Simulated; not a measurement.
**λ, α²F and ρ(T) of AlFe in the B2 ordering**

Aim: how strongly do electrons couple to phonons in AlFe in the B2 ordering, and what resistivity does that give?

Calculated with an electronic-structure code; DFT PBE, scalar-relativistic, plane waves, PAW, in the first sound run; inputs show where later runs differ.

The structure was built from a prototype and need not be the compound's stable phase.

### Step 1. The starting structure

The structure is cubic, space group Pm-3m (No. 221). The conventional cell has a = 3.052 Å, b = 3.052 Å, c = 3.052 Å, α = 90.00°, β = 90.00°, γ = 90.00°. Al has 8 Fe at 2.64 Å nearest. Fe has 8 Al at 2.64 Å nearest. Farther neighbours are not listed.

Structure file:

```cif
data_structure
_symmetry_space_group_name_H-M 'P 1'
_symmetry_Int_Tables_number 1
_cell_length_a 3.0520
_cell_length_b 3.0520
_cell_length_c 3.0520
_cell_angle_alpha 90.000
_cell_angle_beta 90.000
_cell_angle_gamma 90.000
_cell_volume 28.43
loop_
_atom_site_label
_atom_site_type_symbol
_atom_site_fract_x
_atom_site_fract_y
_atom_site_fract_z
_atom_site_occupancy
Al1 Al 0.00000 0.00000 0.00000 1
Fe2 Fe 0.50000 0.50000 0.50000 1
```

### Step 2. Rough relaxation

Large forces or a large pressure at the start call for a first relaxation with loose thresholds.

Input file input.yaml:

```yaml
crystal:
  lattice:
    - [3.05196, 0.0, 0.0]
    - [0.0, 3.05196, 0.0]
    - [0.0, 0.0, 3.05196]
  atoms:
    - { symbol: Al, position: [0.0, 0.0, 0.0] }
    - { symbol: Fe, position: [0.5, 0.5, 0.5], spin: 1.84 }
kpoints:
  mp_grid: { grid: [6, 6, 6] }
hamiltonian:
  xc: pbe
scf:
  occupations: { method: gaussian, width: 0.1 }
output:
  forces: true
  stress: true
  eigenvalues: true
  populations: true
magnetization:
  spin_polarized: true
relax:
  adjacent_minimum: "off"
  f_tol: 0.05
  max_steps: 80
  cell: { stress_tol: 0.5 }
```

Run with:

```
$ dft run input.yaml --threads 4 --pin off --max-ram 8192MiB --backend cpu --events-out ev --progress --plain --runs-dir out
```

Numbers of over 12 decimals in the logs are rounded to 6 here.

The log of the run:

```text
The last accepted step is kept in <dir> (removed where the run ends without a failure and the disk answers)
Engine: dft, aarch64-unknown-linux-gnu
Pseudopotentials: kind: paw
Pseudopotential: Al, paw, valence charge 3, recommended cutoff 420 eV (normal), Al.paw
Pseudopotential: Fe, paw, valence charge 16, recommended cutoff 420 eV (normal), Fe.paw
Functional definition: PBE
  parameter kappa = 0.804
  parameter beta = 0.066725
  exchange = pbe_x(kappa = kappa, mu = beta*pi^2/3)
  correlation = pbe_c(beta = beta)
Crystal: 2 atoms, lattice volume = 28.427 Å³
Basis set: ecut = 420 eV, 587 PW (Γ), exchange–correlation on 48×48×48 points (8 copies of the dense FFT grid, shifted against one another)
Bands: 15, of which v1, the nominal top of the filled ones, is band 10 counted from 1 (9 counted from 0)
Symmetry: 48 space group operations
Space group: Pm-3m (ITA 221), of the structure as read, at distance tolerance 3.1e-5 Å
Magnetic group: BNS 221.92 (UNI 1594), of the structure as read, at distance tolerance 3.1e-5 Å
k-points: 20 of 216
Non-local potential: Al, projectors of the file, l = 0: 2, l = 1: 2, l = 2: 1
Non-local potential: Fe, projectors of the file, l = 0: 3, l = 1: 2, l = 2: 3, l = 3: 1
PAW form: soft (Blöchl's): semilocal exchange-correlation on the pseudo side does not see the compensation charge
PAW one-centre angular grid: Al, 110 points (default); XC on 64 Gauss nodes
PAW one-centre angular grid: Fe, 590 points (default); XC on 64 Gauss nodes
Initial density: superposition of atomic densities (chi_scale 0.1, normalization cell)
Starting moments: Σ|m| = 1.84 μB on 1 of 2 sites
Initial wavefunctions: pseudopotential atomic-orbital guess
Functional: x = pbe(κ = 0.804, μ = 0.219515), c = pbe(β = 0.066725)
SCF iter   1: F=—  HF=-5017.736474 eV  |F-HF|=—  |Δ(HF+E_count)|=         —  Δρ=3.67e-2 (↑2.24e-2 ↓3.67e-2)  dr2=6.41e-1  dr2_m=2.77e-2  M=1.668 μB ∫|m|=1.917 μB  β_m=0.30  ethr=3.10e-3  ⟨swp⟩=4.2  Hψ=2748  notcnv=0
Mixer restart at iter 1: flushing history
preconditioner: auto → none  [metal: Δε(μ)=0.016 eV  Ē_g=7.730 eV  σ=0.100 eV  W_gap=0.09  n_scr=6 (ndim 8)  ℏωp=23.1 eV  f_vac=0.000  D(μ)=3.83/eV (n_scr^D=56)  sad-step TF]
SCF iter   2: F=—  HF=-5017.598488 eV  |F-HF|=—  |Δ(HF+E_count)|=   1.38e-1  Δρ=1.50e-2 (↑1.50e-2 ↓1.44e-2)  dr2=1.74e-1  dr2_m=2.98e-2  M=1.690 μB ∫|m|=1.959 μB  β_m=0.35  ethr=3.10e-3  ⟨swp⟩=2.0  Hψ=1084  notcnv=0  defer=33
SCF iter   3: F=—  HF=-5017.890270 eV  |F-HF|=—  |Δ(HF+E_count)|=         —  Δρ=1.62e-2 (↑1.62e-2 ↓1.37e-2)  dr2=7.02e-2  dr2_m=4.88e-2  M=1.756 μB ∫|m|=2.064 μB  β_m=0.35  ethr=9.16e-4  ⟨swp⟩=2.2  Hψ=849  notcnv=0  defer=34
Mixer restart at iter 3: flushing history
SCF iter   4: F=—  HF=-5018.053090 eV  |F-HF|=—  |Δ(HF+E_count)|=   1.63e-1  Δρ=8.48e-3 (↑8.48e-3 ↓7.52e-3)  dr2=2.61e-2  dr2_m=1.28e-2  M=1.721 μB ∫|m|=2.045 μB  β_m=0.57  ethr=3.69e-4  ⟨swp⟩=2.0  Hψ=1065  notcnv=0  defer=33
SCF iter   5: F=—  HF=-5018.218872 eV  |F-HF|=—  |Δ(HF+E_count)|=         —  Δρ=1.02e-2 (↑3.68e-3 ↓1.02e-2)  dr2=1.71e-2  dr2_m=1.17e-2  M=1.576 μB ∫|m|=1.951 μB  β_m=0.57  ethr=1.37e-4  ⟨swp⟩=2.0  Hψ=1029  notcnv=0  defer=35
Mixer restart at iter 5: flushing history
SCF iter   6: F=—  HF=-5018.249803 eV  |F-HF|=—  |Δ(HF+E_count)|=   3.09e-2  Δρ=1.17e-2 (↑1.17e-2 ↓3.05e-3)  dr2=1.75e-2  dr2_m=1.26e-2  M=1.526 μB ∫|m|=1.907 μB  β_m=0.58  ethr=8.99e-5  ⟨swp⟩=2.7  Hψ=1392  notcnv=0  defer=36
SCF iter   7: F=—  HF=-5018.244461 eV  |F-HF|=—  |Δ(HF+E_count)|=   5.34e-3  Δρ=9.35e-3 (↑2.55e-3 ↓9.35e-3)  dr2=3.23e-2  dr2_m=3.72e-3  M=1.517 μB ∫|m|=1.904 μB  β_m=0.10  ethr=8.99e-5  ⟨swp⟩=2.0  Hψ=1124  notcnv=0  defer=34
SCF iter   8: F=—  HF=-5018.245587 eV  |F-HF|=—  |Δ(HF+E_count)|=   1.13e-3  Δρ=4.03e-3 (↑3.36e-3 ↓4.03e-3)  dr2=3.50e-4  dr2_m=3.50e-3  M=1.510 μB ∫|m|=1.894 μB  β_m=0.39  ethr=8.99e-5  ⟨swp⟩=2.4  Hψ=1192  notcnv=0  defer=36
SCF iter   9: F=—  HF=-5018.247394 eV  |F-HF|=—  |Δ(HF+E_count)|=   1.81e-3  Δρ=3.88e-4 (↑2.78e-4 ↓3.88e-4)  dr2=4.87e-5  dr2_m=1.42e-5  M=1.498 μB ∫|m|=1.881 μB  β_m=0.62  ethr=1.84e-6  ⟨swp⟩=2.3  Hψ=960  notcnv=0  defer=36
SCF iter  10: F=—  HF=-5018.247376 eV  |F-HF|=—  |Δ(HF+E_count)|=   1.76e-5  Δρ=5.43e-4 (↑2.59e-4 ↓5.43e-4)  dr2=2.36e-5  dr2_m=4.10e-5  M=1.499 μB ∫|m|=1.881 μB  β_m=0.62  ethr=2.56e-7  ⟨swp⟩=2.5  Hψ=943  notcnv=0  defer=36
SCF iter  11: F=—  HF=-5018.247403 eV  |F-HF|=—  |Δ(HF+E_count)|=   2.71e-5  Δρ=1.10e-4 (↑5.84e-5 ↓1.10e-4)  dr2=1.03e-6  dr2_m=1.79e-6  M=1.498 μB ∫|m|=1.879 μB  β_m=0.79  ethr=1.24e-7  ⟨swp⟩=2.1  Hψ=896  notcnv=0  defer=36
SCF iter  12: F=—  HF=-5018.247404 eV  |F-HF|=—  |Δ(HF+E_count)|=   7.47e-7  Δρ=2.63e-5 (↑1.93e-5 ↓2.63e-5)  dr2=1.87e-8  dr2_m=1.32e-7  M=1.499 μB ∫|m|=1.879 μB  β_m=0.90  ethr=5.41e-9  ⟨swp⟩=2.0  Hψ=763  notcnv=0  defer=36
SCF iter  13: F=—  HF=-5018.247404 eV  |F-HF|=—  |Δ(HF+E_count)|=   2.60e-8  Δρ=1.51e-5 (↑1.04e-5 ↓1.51e-5)  dr2=8.08e-9  dr2_m=4.22e-8  M=1.499 μB ∫|m|=1.879 μB  β_m=0.95  ethr=9.82e-11  ⟨swp⟩=2.6  Hψ=987  notcnv=0  defer=36
SCF iter  14: F=-5018.247404 eV  HF=-5018.247404 eV  |F-HF|=1.09e-8  |Δ(HF+E_count)|=   3.27e-9  Δρ=3.89e-6 (↑2.79e-6 ↓3.89e-6)  dr2=1.17e-8  dr2_m=1.37e-10  M=1.499 μB ∫|m|=1.879 μB  ethr=4.25e-11  ⟨swp⟩=5.3  Hψ=2214  notcnv=0
SCF 1 converged in 14 iterations: F = -5018.247404 eV  dr2 = 1.17e-8
  greatest PAW one-centre occupation: 1.002 electrons in one spin orbital (limit 2), on the Fe atom at site 1 (counted from 0), in its partial waves of l = 1
relax step   1: F+E_penalty+E_count = -5018.24740402 eV  Δ(F+E_penalty+E_count) = +0.000e0 eV  max|allowed force component| = 3.045e-29 eV/Å  Δτ_max = 0.0000 Å  P = -17.067 GPa  Ω = 28.427 Å³  (14 SCF iters, dr2 threshold 1.00e-7 eV, accepted)
Crystal: 2 atoms, lattice volume = 24.860 Å³
Basis set: ecut = 420 eV, 461 PW (Γ), exchange–correlation on 48×48×48 points (8 copies of the dense FFT grid, shifted against one another)
Initial density: handed on by an earlier stage of this run
Starting moments: Σ|m| = 1.84 μB on 1 of 2 sites; this step starts from the density that it was given
Initial wavefunctions: those handed on with the density
iter 1 solved again at ethr=1.04e-3 eV; its pass at ethr=3.10e-3 eV (dr2=1.98e-1 eV) is discarded
SCF iter   1: F=—  HF=-5018.713137 eV  |F-HF|=—  |Δ(HF+E_count)|=         —  Δρ=8.63e-2 (↑8.63e-2 ↓5.33e-2)  dr2=2.01e-1  dr2_m=1.09e0  M=0.750 μB ∫|m|=0.972 μB  β_m=0.30  ethr=1.04e-3  ⟨swp⟩=1.0  Hψ=3782  notcnv=0
[...]
SCF iter  10: F=—  HF=-5018.615236 eV  |F-HF|=—  |Δ(HF+E_count)|=   8.62e-6  Δρ=1.45e-5 (↑2.85e-6 ↓1.45e-5)  dr2=5.44e-8  dr2_m=8.42e-9  M=0.708 μB ∫|m|=0.785 μB  β_m=0.94  ethr=3.81e-9  ⟨swp⟩=2.3  Hψ=997  notcnv=0  defer=26
SCF iter  11: F=-5018.615236 eV  HF=-5018.615236 eV  |F-HF|=2.74e-9  |Δ(HF+E_count)|=   1.56e-7  Δρ=2.48e-6 (↑1.32e-6 ↓2.48e-6)  dr2=3.03e-9  dr2_m=7.26e-11  M=0.708 μB ∫|m|=0.785 μB  ethr=2.86e-10  ⟨swp⟩=5.0  Hψ=2458  notcnv=0
SCF 3 converged in 11 iterations: F = -5018.615236 eV  dr2 = 3.03e-9
relax step   3: F+E_penalty+E_count = -5018.61523571 eV  Δ(F+E_penalty+E_count) = -1.365e-3 eV  max|allowed force component| = 7.281e-30 eV/Å  Δτ_max = 0.0000 Å  P = +8.365 GPa  Ω = 22.754 Å³  energy of the carried Pulay correction = +2.447e-3 eV  (11 SCF iters, dr2 threshold 2.00e-7 eV, accepted)
[...]
relax step   4: F+E_penalty+E_count = -5018.64006725 eV  Δ(F+E_penalty+E_count) = -2.483e-2 eV  max|allowed force component| = 2.767e-29 eV/Å  Δτ_max = 0.0000 Å  P = +0.574 GPa  Ω = 23.687 Å³  energy of the carried Pulay correction = +2.008e-3 eV  (10 SCF iters, dr2 threshold 2.00e-7 eV, accepted)
[...]
relax step   5: F+E_penalty+E_count = -5018.64016859 eV  Δ(F+E_penalty+E_count) = -1.013e-4 eV  max|allowed force component| = 1.256e-29 eV/Å  Δτ_max = 0.0000 Å  P = -0.006 GPa  Ω = 23.764 Å³  energy of the carried Pulay correction = +1.972e-3 eV  (7 SCF iters, dr2 threshold 2.00e-7 eV, accepted)
Basis set: ecut = 420 eV, 461 PW (Γ), exchange–correlation on 40×40×40 points (8 copies of the dense FFT grid, shifted against one another)
Initial wavefunctions: pseudopotential atomic-orbital guess (no wavefunctions were taken with the density)
iter 1 solved again at ethr=2.74e-7 eV; its pass at ethr=3.10e-3 eV (dr2=5.21e-5 eV) is discarded
SCF iter   1: F=—  HF=-5018.638633 eV  |F-HF|=—  |Δ(HF+E_count)|=         —  Δρ=3.40e-4 (↑2.39e-4 ↓3.40e-4)  dr2=5.76e-5  dr2_m=7.42e-7  M=0.735 μB ∫|m|=0.821 μB  β_m=0.65  ethr=2.74e-7  ⟨swp⟩=2.2  Hψ=4183  notcnv=0
preconditioner: auto → none  [metal: Δε(μ)=0.085 eV  Ē_g=9.028 eV  σ=0.100 eV  W_gap=0.44  n_scr=0 (ndim 8)  ℏωp=25.3 eV  f_vac=0.000  D(μ)=1.86/eV (n_scr^D=18)]
SCF iter   2: F=—  HF=-5018.638611 eV  |F-HF|=—  |Δ(HF+E_count)|=   2.17e-5  Δρ=2.72e-4 (↑2.72e-4 ↓1.78e-4)  dr2=3.36e-5  dr2_m=5.47e-7  M=0.735 μB ∫|m|=0.821 μB  β_m=0.40  ethr=2.74e-7  ⟨swp⟩=2.2  Hψ=845  notcnv=0
SCF iter   3: F=—  HF=-5018.638614 eV  |F-HF|=—  |Δ(HF+E_count)|=   3.35e-6  Δρ=7.74e-5 (↑6.66e-5 ↓7.74e-5)  dr2=2.18e-6  dr2_m=1.56e-8  M=0.735 μB ∫|m|=0.821 μB  β_m=0.44  ethr=1.77e-7  ⟨swp⟩=2.6  Hψ=939  notcnv=0
SCF iter   4: F=—  HF=-5018.638618 eV  |F-HF|=—  |Δ(HF+E_count)|=   3.98e-6  Δρ=2.87e-5 (↑1.99e-5 ↓2.87e-5)  dr2=3.42e-7  dr2_m=3.76e-8  M=0.735 μB ∫|m|=0.821 μB  β_m=0.72  ethr=1.15e-8  ⟨swp⟩=1.0  Hψ=604  notcnv=0
SCF iter   5: F=—  HF=-5018.638625 eV  |F-HF|=—  |Δ(HF+E_count)|=   6.30e-6  Δρ=2.61e-5 (↑8.87e-6 ↓2.61e-5)  dr2=1.96e-7  dr2_m=4.62e-8  M=0.734 μB ∫|m|=0.820 μB  β_m=0.86  ethr=1.80e-9  ⟨swp⟩=2.1  Hψ=977  notcnv=0
SCF iter   6: F=—  HF=-5018.638626 eV  |F-HF|=—  |Δ(HF+E_count)|=   1.77e-6  Δρ=7.83e-6 (↑7.56e-6 ↓7.83e-6)  dr2=4.60e-8  dr2_m=3.35e-11  M=0.734 μB ∫|m|=0.820 μB  β_m=0.85  ethr=1.03e-9  ⟨swp⟩=2.2  Hψ=997  notcnv=0
SCF iter   7: F=—  HF=-5018.638626 eV  |F-HF|=—  |Δ(HF+E_count)|=   3.10e-8  Δρ=3.43e-6 (↑2.86e-6 ↓3.43e-6)  dr2=8.05e-9  dr2_m=2.61e-11  M=0.734 μB ∫|m|=0.820 μB  β_m=0.92  ethr=2.42e-10  ⟨swp⟩=2.2  Hψ=798  notcnv=0
SCF iter   8: F=—  HF=-5018.638627 eV  |F-HF|=—  |Δ(HF+E_count)|=   7.09e-9  Δρ=5.13e-7 (↑4.28e-7 ↓5.13e-7)  dr2=1.85e-10  dr2_m=7.08e-13  M=0.734 μB ∫|m|=0.820 μB  β_m=0.96  ethr=4.24e-11  ⟨swp⟩=2.5  Hψ=907  notcnv=0
SCF iter   9: F=-5018.638627 eV  HF=-5018.638627 eV  |F-HF|=0.00e0  |Δ(HF+E_count)|=  1.29e-10  Δρ=6.17e-8 (↑3.67e-8 ↓6.17e-8)  dr2=1.95e-12  dr2_m=4.12e-14  M=0.734 μB ∫|m|=0.820 μB  ethr=1.00e-12  ⟨swp⟩=1.3  Hψ=1758  notcnv=0
SCF 6 converged in 9 iterations: F = -5018.638627 eV  dr2 = 1.95e-12
relax step   6: F+E_penalty+E_count = -5018.63862650 eV  Δ(F+E_penalty+E_count) = +1.542e-3 eV  max|allowed force component| = 3.432e-29 eV/Å  Δτ_max = 0.0000 Å  P = -0.022 GPa  Ω = 23.764 Å³  stress off target by 2.20e-2 GPa  SCF on the basis re-selected at this cell (its energy is not comparable with the rows above)  (9 SCF iters)
basis re-selected at this cell: Δ(F+E_penalty+E_count) = +1.542e-3 eV, ΔP = -0.015 GPa vs the last step (what re-selecting the basis moved, of the pressure what is left beyond the Pulay correction that the steps carried, after the strain that the cell walked since its last selection, with what the two solves' SCF thresholds leave and, on support functions, any second-order correction that the steps lacked; it is no measure of the basis error at this ecutwfc). The dense FFT grid was sized anew with the basis: this SCF ran on 20×20×20 points, the steps before it on 24×24×24, so part of this shift can come from that change (see relax.cell in the input reference). [rest of the remark cut]
SCF converged after 9 iterations
Magnetization: 0.7339 μB (9.8669 up, 9.1331 down)
Absolute magnetization: 0.8201 μB (∫|ρ↑−ρ↓|, with the PAW one-centre terms)
Spin contamination: 0.0081 ħ² per cell (⟨S²⟩ above its minimum at these occupations)
Per-site moments (μB) at R_I (Å): [(-0.023020, 1.027063), (0.754973, 1.027063)]
Free energy (F): -5018.638627 eV
Harris-Foulkes:  -5018.638627 eV  (|F-HF|=0.00e0)
Internal energy: -5018.629274 eV  (E = F + TS)
E sigma→0 (E₀):  -5018.633950 eV
Entropy (-TS):   -0.009353 eV (-4.676 meV/atom)
Fermi energy:    14.006361 eV
--- Per-component energies (eV) ---
  E_band       = -248.194545
  E_kinetic    = 381.637971
  E_local      = -2745.141622  (includes V_loc(G=0)·N_el)
  E_nonlocal   = 226.397589
  E_hartree    = 1187.634178
  E_xc         = -159.969489
  E_vxc        = -183.866761  (∫ρ·V_xc dr)
  E_paw        = -1833.484825  (= ΣΔE_a)
  E_vpaw       = -302.490767  (= ΣTr[D̂ρ^β])
  E_aug_tail   = 0.000785  (compensation charges beyond the density's cutoff)
  E_ewald      = -2075.703861
  E_smearing   = -0.009353  (= −TS)
  E_closure    = -0.000000  (closes the sum)
  Σ components = -5018.638627   (vs F -5018.638627, Δ=0.00e0)
--- Forces (eV/Å), atoms counted from 1 ---
  atom   1  Al    -0.00000000    -0.00000000     0.00000000
  atom   2  Fe     0.00000000    -0.00000000    -0.00000000
  max |Σ_I F_I| component: 6.60e-29 eV/Å
--- Stress (GPa, compression-positive) ---
       -0.021958      -0.000000       0.000000
       -0.000000      -0.021958      -0.000000
        0.000000      -0.000000      -0.021958
  P = ⅓ Tr σ = -0.0220 GPa (-0.220 kbar)
--- Band table (eV; the first three rows and the last of 40) ---
  k-point 0 ↑: bands = [... 6 lower, 11.5493, 13.6090, 13.6090, 13.6090, 20.3644, 20.3644, 20.3644, 23.3399, ... 1 higher]
  k-point 1 ↑: bands = [... 6 lower, 11.6954, 13.3365, 13.3365, 13.6391, 17.6162, 21.0799, 21.0799, 23.2020, ... 1 higher]
  k-point 2 ↑: bands = [... 6 lower, 12.0094, 12.8716, 12.8716, 13.6999, 15.3777, 22.8690, 22.8939, 22.8939, ... 1 higher]
  k-point 19 ↓: bands = [... 6 lower, 10.8490, 15.0412, 15.0412, 17.0500, 17.0500, 17.0500, 18.2282, 20.4068, ... 1 higher]
--- Relaxed structure (5 steps of the walk, 5 accepted, 1 SCFs on fresh bases) ---
  F+E_penalty+E_count = -5018.63862650 eV   max|allowed force component| = 3.432e-29 eV/Å   (the final SCF, on the basis selected at the relaxed cell)
  cell:  # Å, volume = 23.7645 Å³
    - [2.875032, 0, 0]
    - [0, 2.875032, 0.0]
    - [0, 0.0, 2.875032]
  atoms:
    - { symbol: Al, position: [0, 0, 0] }
    - { symbol: Fe, position: [0.500000, 0.500000, 0.500000] }
--- Löwdin populations: 2 sites ---
  site symbol       q [e]    m [muB]
     0     Al      3.1451    -0.0448
     1     Fe     15.6908     0.7804
  spilling = 0.008633 (of n_electrons = 19.000000)
```

Wall time 3.1 s (4 threads of Arm Neoverse V2, shared host); peak memory 0.29 GiB; 9.7 s of CPU time.

Step by step:

```
step  energy less that of the first step (eV)  largest force component (eV/Å)  pressure (GPa)  volume (Å³)
   1                                   0.0000                          0.0000          -17.07        28.43
   2                                  -0.3665                          0.0000           -7.26        24.86
   3                                  -0.3678                          0.0000            8.37        22.75
   4                                  -0.3927                          0.0000            0.57        23.69
   5                                  -0.3928                          0.0000           -0.01        23.76
  6*                                  -0.3912                          0.0000           -0.02        23.76
```

Relaxation steps marked * repeat the geometry before them on a plane-wave basis chosen anew for their cell, so energy and pressure can jump there.

Forces are held to the 48 operations that the run works with; a distortion that breaks them can't arise in this run.

```
conventional cell, symmetrised  before  after   change
                         a (Å)   3.052  2.875   -5.8 %
                         b (Å)   3.052  2.875   -5.8 %
                         c (Å)   3.052  2.875   -5.8 %
              volume (Å³/atom)   14.21  11.88  -16.4 %
```

The relaxed structure:

```xyz
2
Lattice="2.8750 0.0000 0.0000 0.0000 2.8750 0.0000 0.0000 0.0000 2.8750" Properties=species:S:1:pos:R:3 pbc="T T T"
Al    0.0000    0.0000    0.0000
Fe    1.4375    1.4375    1.4375
```

This step gave:

| Property | Result |
| --- | --- |
| magnetization | 0.7339 μB |
| absolute magnetization | 0.8201 μB |
| site moments | -0.02302, 0.7550 μB |
| pressure | -0.02196 GPa |
| volume per atom | 11.88 Å³ |
| metallic on mesh | yes |
| gap on the k-mesh | 0 eV |

The largest force is now zero by symmetry and the largest stress component 0.022 GPa.

(Part 1 of 6 ends here.)

[Logs are printed without paths, hosts, clocks, repeated set-up lines and the standing remarks that a program may print on its own settings, such as how far it seeks lower states.]

[Hosts, paths, dates, database ids (printed as entryN), source tags and the programs' standing remarks are cut or masked in the printed files.]
